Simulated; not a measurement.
# Quasiparticle gap of MoTe2/MoTe2 (multilayer of trigonal-prismatic sheets), part 2 of 2

Wanted: the gap of MoTe2/MoTe2 (multilayer of trigonal-prismatic sheets) with a many-body correction, and the time that it takes.

PBEsol, then G0W0 on it, plane waves, PAW. Known limits of the many-body steps: finite bands, screening cutoff and k mesh; no spin-orbit coupling in G0W0; screening cutoff under 40 eV in some runs.

So far. Step 2 (Relaxation): The program's warnings for this run: band table not solved further. Step 3 (Bands along the symmetry lines): Over mesh and path the gap is 0.648 eV, from k = Γ to k = (0.200, 0.200, 0.000). The least direct gap found is 1.261 eV, at k = (0.333, 0.333, 0.000). On the 6×6×1 mesh alone the same run gives 0.754 eV, so that mesh misses an edge of PBEsol: 0.754 − 0.648 = +0.106 eV. The program's warnings for this run: xc potential rough in thin density.

In doubt: masses and optical values from hybrid runs of this build are listed as unsure (in some of the runs), which bears on the screening that GW takes from such a start.

### 4. One-shot GW

G0W0 replaces the xc potential by a self-energy built once from the orbitals of the start. Levels are corrected in the window of bands that the input names, at points of the mesh.

This step: G0W0 on PBEsol, plane waves, PAW.

The input, input.yaml:

```yaml
crystal:
  lattice:
    - [3.4387698212, 0.0, 0.0]
    - [-1.7193849106, 2.9780620229, 0.0]
    - [0.0, 0.0, 43.8]
  atoms:
    - { symbol: Mo, position: [0.3333333333, 0.6666666667, 0.4238334462] }
    - { symbol: Te, position: [0.6666666667, 0.3333333333, 0.4653560059] }
    - { symbol: Te, position: [0.6666666667, 0.3333333333, 0.3824001195] }
    - { symbol: Mo, position: [0.6666666667, 0.3333333333, 0.5761665538] }
    - { symbol: Te, position: [0.3333333333, 0.6666666667, 0.6175998805] }
    - { symbol: Te, position: [0.3333333333, 0.6666666667, 0.5346439941] }
  periodic: [true, true, false]
kpoints:
  mp_grid: { grid: [9, 9, 1] }
hamiltonian:
  xc: pbesol
scf:
  occupations: { method: fixed }
  convergence: { dr2_threshold: 1.0e-10 }
gw:
  n_empty_bands: 596
  ecut_chi: 70.0
  qp_bands: [v2, c2]
  qp_kpoints: band_edges
  screening: { model: contour_deformation }
```

Started as:

```
$ dft run input.yaml --threads 3 --pin off --max-ram 92160MiB --backend cuda --events-out ev --progress --plain --runs-dir out --devices 1 --max-vram 13GiB
```

Numbers of over 12 decimals in the logs are rounded to 6 here.

What it wrote:

```text
GPUs: using 1 of 1 available (devices: 1).
[...]
GPU FFT provider: cuFFT
GPU libraries: cuBLAS 13.8.2, cuFFT 12.4.0, cuSOLVER 12.3.4
Crystal: 6 atoms, lattice volume = 448.550 Å³
Basis set: ecut = 420 eV, 8715 PW (Γ)
Bands: 56, of which v1, the nominal top of the filled ones, is band 46 counted from 1 (45 counted from 0)
Symmetry: 12 space group operations
[...]
k-points: 12 of 81
[...]
GPU buffer pool allocated for 172800 grid points (all kernels)
[...]
SCF iter   1: F=—  HF=-37402.564544 eV  |F-HF|=—  |Δ(HF+E_count)|=         —  Δρ=3.46e-3  dr2=1.17e-1  ethr=1.77e-3  ⟨swp⟩=7.5  Hψ=3049  notcnv=0  defer=87
[...]
SCF iter  13: F=-37402.562149 eV  HF=-37402.562149 eV  |F-HF|=3.49e-10  |Δ(HF+E_count)|=  1.60e-10  Δρ=2.99e-8  dr2=1.57e-11  ethr=1.00e-12  ⟨swp⟩=2.2  Hψ=1460  notcnv=0
SCF 1 converged in 13 iterations: F = -37402.562149 eV  dr2 = 1.57e-11
[...]
the band table was solved once the SCF had ended and its energy, with any forces and stress, was formed, with the checks that follow a solve (3626 applications of the Hamiltonian). They found nothing against the state; the energy, forces and stress were not computed again (output.eigenvalues in the input reference)
[...]
WARN: eigensolver did not converge (k=0): 2 band(s) unlocked after 6 eigensolves, warm-restarted (20 sweeps on the last) at ethr=1.04e-11 eV (storage-precision floor; scheduled 1.00e-12 eV) (lowest unlocked band 645, counted from 0; max residual 7.00e-4 eV among the unlocked bands, 7.00e-4 eV over every band; other slots of this pass that fall short are told together in one closing line; warning suppressed until the next SCF loop or pass starts)
G₀W₀ screening: q 1/12
[... further progress lines ...]
[...]
SCF converged after 13 iterations
Free energy (F): -37402.562149 eV
[...]
Internal energy: -37402.562149 eV  (E = F + TS)
E sigma→0 (E₀):  -37402.562149 eV
Fermi energy:    -4.585876 eV
[...]
--- Band table (eV; the first three rows and the last of 12) ---
  k-point 0: bands = [... 42 lower, -5.6624, -5.6298, -5.6298, -4.5859, -1.6034 (-1.6034°), -1.6034 (-1.6034°), -1.4201 (-1.4201°), -1.4201 (-1.4201°), ... 6 higher]
  k-point 1: bands = [... 42 lower, -5.8119, -5.6153, -5.5905, -4.7122, -2.2116, -2.1398, -2.1059, -1.9996, ... 6 higher]
  k-point 2: bands = [... 42 lower, -5.8559, -5.8554, -5.7765, -5.4844, -3.2694, -3.0334, -2.6120, -2.5301, ... 6 higher]
  k-point 11: bands = [... 42 lower, -6.7034, -6.7034, -5.0415, -4.8118, -3.5490, -3.5490, -3.5220, -2.7947, ... 6 higher]
  ° read free of the cell's end (the report's vacuum.weakly_bound_levels)
--- G₀W₀: contour deformation, 7 samples at zero and on the imaginary axis and 2 off it, 81 q-points, 596 empty bands' worth ---
  eigenvalues of the whole cell's RPA ε∞ on this k-mesh (on a slab, of 1 + 4πα/V) = 1.2817, 6.9534, 6.9534; static W/v taken at q = 0 is 0.300282
  band pass: the eigensolver left bands unlocked in 1 slot; of largest residual, k=0: 1 band unlocked, the lowest band 646 (counted from 1), max residual 7.00e-4 eV over all its bands; `*` marks the rows of those k-points, and any row can be off: every row's sums read bands of every k-point
  bands read: the sum over 642 bands ends inside a degenerate multiplet in 2 slots, whose members it reads at an even weight; the widest, k=0: bands 642 to 643 (counted from 1) at 1/2 each
  gw.qp_kpoints: band_edges: 10 of 12 stored k-points solved, in 1 pass; an edge of the gap read off the rows below is read off those points alone
    valence top: of the k-points left out ik 5 came nearest to being solved in a further pass, in band 46 (counted from 1, as in the quasiparticle table): it holds the edge there only if its correction is more favourable than any solved in that band by at least 0.427 eV; those differ by 0.253 eV
    conduction bottom: of the k-points left out ik 2 came nearest to being solved in a further pass, in band 47 (counted from 1, as in the quasiparticle table): it holds the edge there only if its correction is more favourable than any solved in that band by at least 0.517 eV; those differ by 0.216 eV
    ik  band        ε_KS         Σx   Σc(E_QP)       V_xc       Z   E_QP_lin       E_QP  E_QP is
     0    45     -5.6298   -19.9481     0.9697   -19.2449  0.7190    -5.3649    -5.3633  root *
     0    46     -4.5859   -18.0475     0.4608   -17.7191  0.7347    -4.4539    -4.4535  root *
     0    47     -1.6034   -12.7165    -3.8634   -17.0659  0.7195    -1.1085    -1.1175  root *
     0    48     -1.6034   -12.7165    -3.8634   -17.0659  0.7195    -1.1085    -1.1175  root *
     1    45     -5.5905   -18.0161     1.0609   -17.0261  0.7229    -5.5196    -5.5195  root
     1    46     -4.7122   -17.7301     0.6107   -17.1984  0.7399    -4.6333    -4.6331  root
     1    47     -2.2116   -12.9976    -3.8249   -17.3622  0.7244    -1.6617    -1.6719  root
     1    48     -2.1398   -12.6461    -3.8422   -17.0138  0.7180    -1.6032    -1.6144  root
     3    45     -5.4425   -17.9758     1.1130   -16.9179  0.7244    -5.3874    -5.3872  root
     3    46     -5.3023   -18.2669     0.9826   -17.3840  0.7240    -5.2029    -5.2027  root
     3    47     -3.4860   -13.9694    -3.7794   -18.3443  0.7156    -2.8781    -2.8905  root
     3    48     -3.1626   -13.7411    -3.9285   -18.2533  0.7111    -2.5648    -2.5789  root
     4    45     -5.1725   -16.7512     1.0214   -15.6681  0.7423    -5.2343    -5.2342  root
     4    46     -4.9106   -17.1018     0.8685   -16.2216  0.7434    -4.9223    -4.9223  root
     4    47     -3.2455   -16.0296    -3.9325   -20.6644  0.6979    -2.5225    -2.5432  root
     4    48     -3.1849   -14.4532    -4.1463   -19.2355  0.7026    -2.5309    -2.5489  root
     6    45     -5.4864   -18.7708     1.0538   -17.8826  0.7087    -5.3216    -5.3208  root
     6    46     -5.3505   -18.8452     0.9701   -18.0469  0.7135    -5.1795    -5.1787  root
     6    47     -3.7630   -13.4031    -3.3267   -17.2599  0.7287    -3.2250    -3.2329  root
     6    48     -3.3143   -13.3545    -3.6043   -17.5103  0.7220    -2.7522    -2.7630  root
     7    45     -5.2805   -17.6180     0.8606   -16.8475  0.7205    -5.1907    -5.1905  root
     7    46     -5.1153   -17.8168     0.8108   -17.1043  0.7246    -5.0173    -5.0170  root
     7    47     -3.6195   -14.2143    -3.5835   -18.3932  0.7176    -3.0130    -3.0241  root
     7    48     -3.1923   -14.3255    -3.7765   -18.6985  0.7102    -2.5817    -2.5958  root
     8    45     -5.2064   -16.8225     0.7822   -16.0743  0.7263    -5.1723    -5.1723  root
     8    46     -4.9710   -17.3629     0.6705   -16.7747  0.7281    -4.8888    -4.8886  root
     8    47     -3.2771   -15.6314    -3.9705   -20.2834  0.6997    -2.5763    -2.5956  root
     8    48     -3.1740   -15.5861    -4.0830   -20.3466  0.6964    -2.4763    -2.4965  root
     9    45     -5.3531   -18.2458     0.8276   -17.5918  0.7091    -5.1803    -5.1795  root
     9    46     -5.1906   -18.3874     0.7664   -17.7971  0.7134    -5.0153    -5.0145  root
     9    47     -3.8482   -13.7799    -3.3147   -17.6427  0.7261    -3.2918    -3.3001  root
     9    48     -3.2637   -13.5311    -3.6256   -17.7082  0.7190    -2.7008    -2.7122  root
    10    45     -5.2060   -17.5877     0.6053   -17.1407  0.7126    -5.0484    -5.0478  root
    10    46     -4.9947   -18.0234     0.4734   -17.7476  0.7139    -4.7980    -4.7971  root
    10    47     -3.4927   -14.7327    -3.7179   -19.0706  0.7118    -2.8594    -2.8726  root
    10    48     -3.2558   -15.3238    -4.0095   -19.9900  0.7004    -2.5811    -2.5992  root
    11    45     -5.0415   -17.6734     0.4209   -17.4451  0.7122    -4.8497    -4.8489  root
    11    46     -4.8118   -18.1853     0.2667   -18.1598  0.7120    -4.5717    -4.5706  root
    11    47     -3.5490   -15.3820    -3.8123   -19.8557  0.7056    -2.8724    -2.8876  root
    11    48     -3.5490   -15.3820    -3.8123   -19.8557  0.7056    -2.8724    -2.8876  root
```

Run time: 5.2 min. Hardware: 1 × NVIDIA H100 80GB HBM3 (shared by 6 runs) with 3 threads of AMD EPYC 7R13 (Zen 3), shared host; peak memory 3.3 GiB.

This step gave:

```yaml
bands_summed: 642
plane_waves_in_the_screening_matrix: 629
q_points_in_the_mesh: 81
g0w0_gap_over_the_corrected_points: 1.153 eV
k_of_the_valence_top: 0, 0, 0
k_of_the_conduction_bottom: 0.2222, 0.2222, 0
starting_gap_on_the_mesh: 0.7376 eV
z_at_the_valence_top: 0.7347
z_at_the_conduction_bottom: 0.7261
least_direct_g0w0_gap_over_the_corrected_points: 1.683 eV
```

Over 10 of 12 irreducible mesh points the G0W0 gap is 1.153 eV, from k = Γ to k = (0.222, 0.222, 0.000). The PBEsol gap of this run on the mesh is 0.738 eV. The two states that bound the G0W0 gap lie that far apart at the start, so the correction of the gap is 1.153 − 0.738 = +0.415 eV. The start of this run differs from the step before in mesh (6×6×1 and 9×9×1). The program's warnings for this run: eigensolver not converged.

Labels follow the order of the start: v1 is the top filled band, c1 the lowest empty one; levels that stay degenerate share a row, the window can cut a multiplet, doubted levels are not marked in this list, bands outside the window were not corrected, and the list may be a part of the corrected levels. Levels before and after the correction, in eV, zero at the valence-band top of each column:

|  | conduction bottom | valence top |
| --- | --- | --- |
| Kohn-Sham | 0.74 | 0.00 |
| G0W0 | 1.15 | 0.00 |

|  | level | occupation | energy (eV) |
| --- | --- | --- | --- |
| Kohn-Sham | Γ v2 | 2 | -1.044 |
| Kohn-Sham | Γ v1 | 2 | 0.000 |
| Kohn-Sham | Γ c1-c2 | 0 | 2.982 |
| Kohn-Sham | (0.222 0.222 0) v2 | 2 | -0.767 |
| Kohn-Sham | (0.222 0.222 0) v1 | 2 | -0.605 |
| Kohn-Sham | (0.222 0.222 0) c1 | 0 | 0.738 |
| Kohn-Sham | (0.222 0.222 0) c2 | 0 | 1.322 |
| G0W0 | Γ v2 | 2 | -0.910 |
| G0W0 | Γ v1 | 2 | 0.000 |
| G0W0 | Γ c1-c2 | 0 | 3.336 |
| G0W0 | (0.222 0.222 0) v2 | 2 | -0.726 |
| G0W0 | (0.222 0.222 0) v1 | 2 | -0.561 |
| G0W0 | (0.222 0.222 0) c1 | 0 | 1.153 |
| G0W0 | (0.222 0.222 0) c2 | 0 | 1.741 |

The parts of the quasiparticle energy for the two states that bound the G0W0 gap, in eV on the run's own scale (QP = start + Σx + Σc − Vxc, with Σc at the quasiparticle energy):

| edge | k | band | start | Σx | Σc | Vxc | Z | QP |
| --- | --- | --- | --- | --- | --- | --- | --- | --- |
| valence top | Γ | 46 | −4.586 | −18.047 | 0.461 | −17.719 | 0.735 | −4.454 |
| conduction bottom | (0.222, 0.222, 0.000) | 47 | −3.848 | −13.780 | −3.315 | −17.643 | 0.726 | −3.300 |

### 5. Spin-orbit coupling in PBEsol

This run has two-component orbitals with spin-orbit coupling.

This step: DFT, PBEsol with spin-orbit coupling, plane waves, PAW.

input.yaml, the sections that differ from step 4:

```yaml
kpoints:
  mp_grid: { grid: [6, 6, 1] }
  band_path:
    path:
      - [0.0, 0.0, 0.0]
      - [0.5, 0.0, 0.0]
      - [0.3333333333, 0.3333333333, 0.0]
      - [0.2, 0.2, 0.0]
    npoints: 1
scf:
  occupations: { method: fermi_dirac, width: 0.02 }
  n_extra_bands: 12
magnetization:
  noncollinear: true
  spin_orbit: true
output:
  eigenvalues: true
  forces: true
  stress: true
# crystal, hamiltonian: as in step 4
# gw: removed
```

What it wrote:

```text
[...]
GPUs: using 1 of 1 available (devices: 1).
[...]
non-collinear run that drives no moment, with spin-orbit: no starting moment large enough to seed its density (crystal.atoms[].spin), no starting occupations that ask for one, no magnetisation constraint and no magnetic field, so the semilocal B_xc is pinned to zero
[...]
GPU FFT provider: cuFFT
GPU libraries: cuBLAS 13.8.2, cuFFT 12.4.0, cuSOLVER 12.3.4
Crystal: 6 atoms, lattice volume = 448.550 Å³
Basis set: ecut = 420 eV, 8715 PW (Γ), exchange–correlation on 48×48×600 points (8 copies of the dense FFT grid, shifted against one another)
Bands: 104, of which v1, the nominal top of the filled ones, is band 92 counted from 1 (91 counted from 0)
Symmetry: 12 space group operations + 12 with time reversal
[...]
k-points: 7 of 36
Projection manifold: j_resolved (fully-relativistic pseudo-atomic orbitals)
[...]
GPU buffer pool allocated for 172800 grid points (all kernels)
[...]
SCF iter   1: F=—  HF=-37416.878273 eV  |F-HF|=—  |Δ(HF+E_count)|=         —  Δρ=2.81e-2  dr2=4.67e0  dr2_m=0.00e0 (ungated)  ethr=3.10e-3  |M|=0.00e0 ∫|m|=0.00e0 μB  |m|>n=0.0e0 m-floor=0.0e0 τ_xc=0.0e0  β_m=0.30  ⟨swp⟩=12.0  Hψ=2472  notcnv=0
[...]
spin=Noncollinear: Resta preconditioning applied to the charge; magnetization (m_x, m_y, m_z) channels mix plain (no charge-response kernel on spin).
[...]
site 1: m = (+0.0000, +0.0000, +0.0000) μB, |m| = 0.0000 μB  (R = 1.11 Å)
  site 2: m = (+0.0000, +0.0000, +0.0000) μB, |m| = 0.0000 μB  (R = 1.11 Å)
  site 3: m = (+0.0000, +0.0000, +0.0000) μB, |m| = 0.0000 μB  (R = 1.11 Å)
  site 4: m = (+0.0000, +0.0000, +0.0000) μB, |m| = 0.0000 μB  (R = 1.11 Å)
  site 5: m = (+0.0000, +0.0000, +0.0000) μB, |m| = 0.0000 μB  (R = 1.11 Å)
Free energy (F): -37415.448905 eV
[...]
Internal energy: -37415.448905 eV  (E = F + TS)
E sigma→0 (E₀):  -37415.448905 eV
Fermi energy:    -4.208622 eV
[...]
--- Forces (eV/Å), atoms counted from 1 ---
  atom   1  Mo     0.00000000    -0.00000000    -0.08324009
  atom   2  Te    -0.00000000     0.00000000    -0.03672605
  atom   3  Te    -0.00000000     0.00000000    -0.12394118
  atom   4  Mo    -0.00000000     0.00000000     0.08324009
  atom   5  Te     0.00000000    -0.00000000     0.12394118
  atom   6  Te     0.00000000    -0.00000000     0.03672605
  max |Σ_I F_I| component: 2.08e-17 eV/Å
--- 2D stress c σ (N/m, compression-positive) ---
        4.577160       0.000000       0.000000
        0.000000       4.577160       0.000000
        0.000000       0.000000       0.000000
  P = ½ c Tr σ = 4.5772 N/m
--- Band table (eV; the first three rows and the last of 7) ---
  k-point 0: bands = [... 88 lower, -5.4997, -5.4997, -4.5719, -4.5719, -1.9357 (-1.9357°), -1.9357 (-1.9357°), -1.7709 (-1.7709°), -1.7709 (-1.7709°), ... 8 higher]
  k-point 1: bands = [... 88 lower, -5.5489, -5.5489, -5.0193, -5.0193, -2.8014, -2.8014, -2.6915, -2.6915, ... 8 higher]
  k-point 2: bands = [... 88 lower, -5.3928, -5.3928, -5.2645, -5.2645, -3.4627, -3.4627, -3.1616, -3.1616, ... 8 higher]
  k-point 6: bands = [... 88 lower, -5.0575, -5.0575, -4.7495, -4.7495, -3.5599, -3.5599, -3.5563, -3.5563, ... 8 higher]
  ° read free of the cell's end (the report's vacuum.weakly_bound_levels)
[key lines of the parts left out:]
SCF converged after 10 iterations
Magnetization: |M| = 0.0000 μB,  M = (+0.0000, +0.0000, +0.0000) μB
```

Run time: 8.3 s. Hardware: 1 × NVIDIA H100 80GB HBM3 (shared by 6 runs) with 3 threads; peak memory 1.2 GiB.

Numbers from this step:

```yaml
gap: 0.6567 eV
valence_top_at: Γ
conduction_bottom_at: k = (0.200, 0.200, 0.000)
least_direct_gap: 1.190 eV
cell_height: 43.8 Å
thickness_between_outer_atoms: 10.30 Å
ionisation_potential_top_face: 4.572 eV
electron_affinity_top_face: 3.915 eV
```

Over mesh and listed points the gap is 0.657 eV, from k = Γ to k = (0.200, 0.200, 0.000). The least direct gap found is 1.190 eV, at k = (0.333, 0.333, 0.000). On the 6×6×1 mesh alone the same run gives 0.762 eV, so that mesh misses an edge of PBEsol+SOC: 0.762 − 0.657 = +0.105 eV. PBEsol+SOC against PBEsol: 0.657 − 0.648 = +0.009 eV, with the same mesh, set of files (read in its fully relativistic form for the spin-orbit run) and cutoff, and both edges at the same k points. The spin-orbit run sees mesh and listed points alone, so its gap is an upper bound: the coupling can move an edge off these points, and the change over the zone, its sign included where it is small, is not known.

### 6. The runs together

Each gap is the least one over the points named; times are wall times on shared hosts, not benchmarks. A G0W0 time includes the run's own self-consistent start. Runs with listed points see these and the mesh alone, so an edge that moves elsewhere is missed. Rows marked * are further runs, not shown as steps, whose inputs differ from the G0W0 step on the same start in the columns given; solver thresholds can differ too.

| level | mesh | files, cutoff | bands summed, screening | points | gap (eV) | valence top | conduction bottom | least direct gap (eV) | time |
| --- | --- | --- | --- | --- | --- | --- | --- | --- | --- |
| PBEsol | 6×6×1 | soft_2 PAW, 420 eV | - | mesh and path | 0.648 | Γ | (0.200, 0.200, 0.000) | 1.261 | 18 s |
| PBEsol+SOC | 6×6×1 | soft_2 PAW, 420 eV | - | mesh and listed points | 0.657 | Γ | (0.200, 0.200, 0.000) | 1.190 | 8.3 s |
| G0W0@PBEsol* | 9×9×1 | soft_2 PAW, 420 eV | 284, 38 eV | 10 of 12 irreducible mesh points | 1.083 | Γ | (0.222, 0.222, 0.000) | 1.678 | 95 s |
| G0W0@PBEsol | 9×9×1 | soft_2 PAW, 420 eV | 642, 70 eV | 10 of 12 irreducible mesh points | 1.153 | Γ | (0.222, 0.222, 0.000) | 1.683 | 5.2 min |

### 7. Summary of results

```
PBEsol gap over mesh and path                         : 0.648 eV, from k = Γ to k = (0.200, 0.200, 0.000)
G0W0@PBEsol gap over 10 of 12 irreducible mesh points : 1.153 eV, from k = Γ to k = (0.222, 0.222, 0.000)
PBEsol+SOC gap over mesh and listed points            : 0.657 eV
GW settings                                           : 9×9×1 mesh, 596 empty bands, screening to 70 eV
known limits                                          : finite bands, screening cutoff and k mesh; no spin-orbit coupling in G0W0; screening cutoff under 40 eV in some runs
```

In words: Over 10 of 12 irreducible mesh points the G0W0 gap is 1.153 eV, from k = Γ to k = (0.222, 0.222, 0.000). The PBEsol gap of this run on the mesh is 0.738 eV. The two states that bound the G0W0 gap lie that far apart at the start, so the correction of the gap is 1.153 − 0.738 = +0.415 eV. The valence state moves by −4.454 − (−4.586) = +0.132 eV and the conduction state by −3.300 − (−3.848) = +0.548 eV, on the run's own scale; with 284 bands the edge states move by +0.512 and +0.858 eV, so the split between the edges depends on the bands and cutoff. Over mesh and path, PBEsol puts the conduction bottom at k = (0.200, 0.200, 0.000), where no G0W0 correction was computed. The G0W0 gap over the whole zone is therefore not known from this run; at its settings it can only be equal to or under the 1.153 eV found, and no correction is carried over from another point. For the start itself the gap is 0.648 eV over mesh and path and 0.738 eV on the mesh of the G0W0 run, in runs that differ in mesh (6×6×1 and 9×9×1). From 284 bands and 38 eV to 642 bands and 70 eV the gap moves by 1.153 − 1.083 = +0.070 eV; bands and screening cutoff rise together, so their parts are not told apart. Two runs can't test a law of convergence, so the limit is not known. G0W0 on other starts in this series, not shown as steps and not all at these settings: 1.257 eV on HSE06 (9×9×1, soft_2 PAW, 323 bands, 42 eV). PBEsol+SOC against PBEsol: 0.657 − 0.648 = +0.009 eV, with the same mesh, set of files (read in its fully relativistic form for the spin-orbit run) and cutoff, and both edges at the same k points. The spin-orbit run sees mesh and listed points alone, so its gap is an upper bound: the coupling can move an edge off these points, and the change over the zone, its sign included where it is small, is not known. What spin-orbit coupling does to the G0W0 levels was not computed, so no sum with the G0W0 gap is formed. For the G0W0 step: the program's warnings for this run: eigensolver not converged. The G0W0 runs are scalar-relativistic. No pair of G0W0 runs that differ in the mesh alone is shown (9×9×1 is a supercell whose nearest images lie 31 Å apart), so the error from the mesh is not known here. G0W0 is shown with one set of atomic data (soft_2 PAW), so the error from the files is not known here. A screening cutoff under 40 eV is crude: G0W0@PBEsol with 284 bands at 38 eV.

[Paths, hosts, dates, memory and timing lines, banners, echoed tables and standing remarks are left out of the program output.]

[Logs are printed without paths, hosts, clocks, repeated set-up lines and the standing remarks that a program may print on its own settings, such as how far it seeks lower states.]

[Runs of the session that timed out or met a known fault of the program may be left out.]

[Cells called generated may have been cut or substituted from an entry of the Crystallography Open Database or the Materials Project.]

[Hosts, paths, dates, database ids (printed as entryN), source tags and the programs' standing remarks are cut or masked in the printed files.]
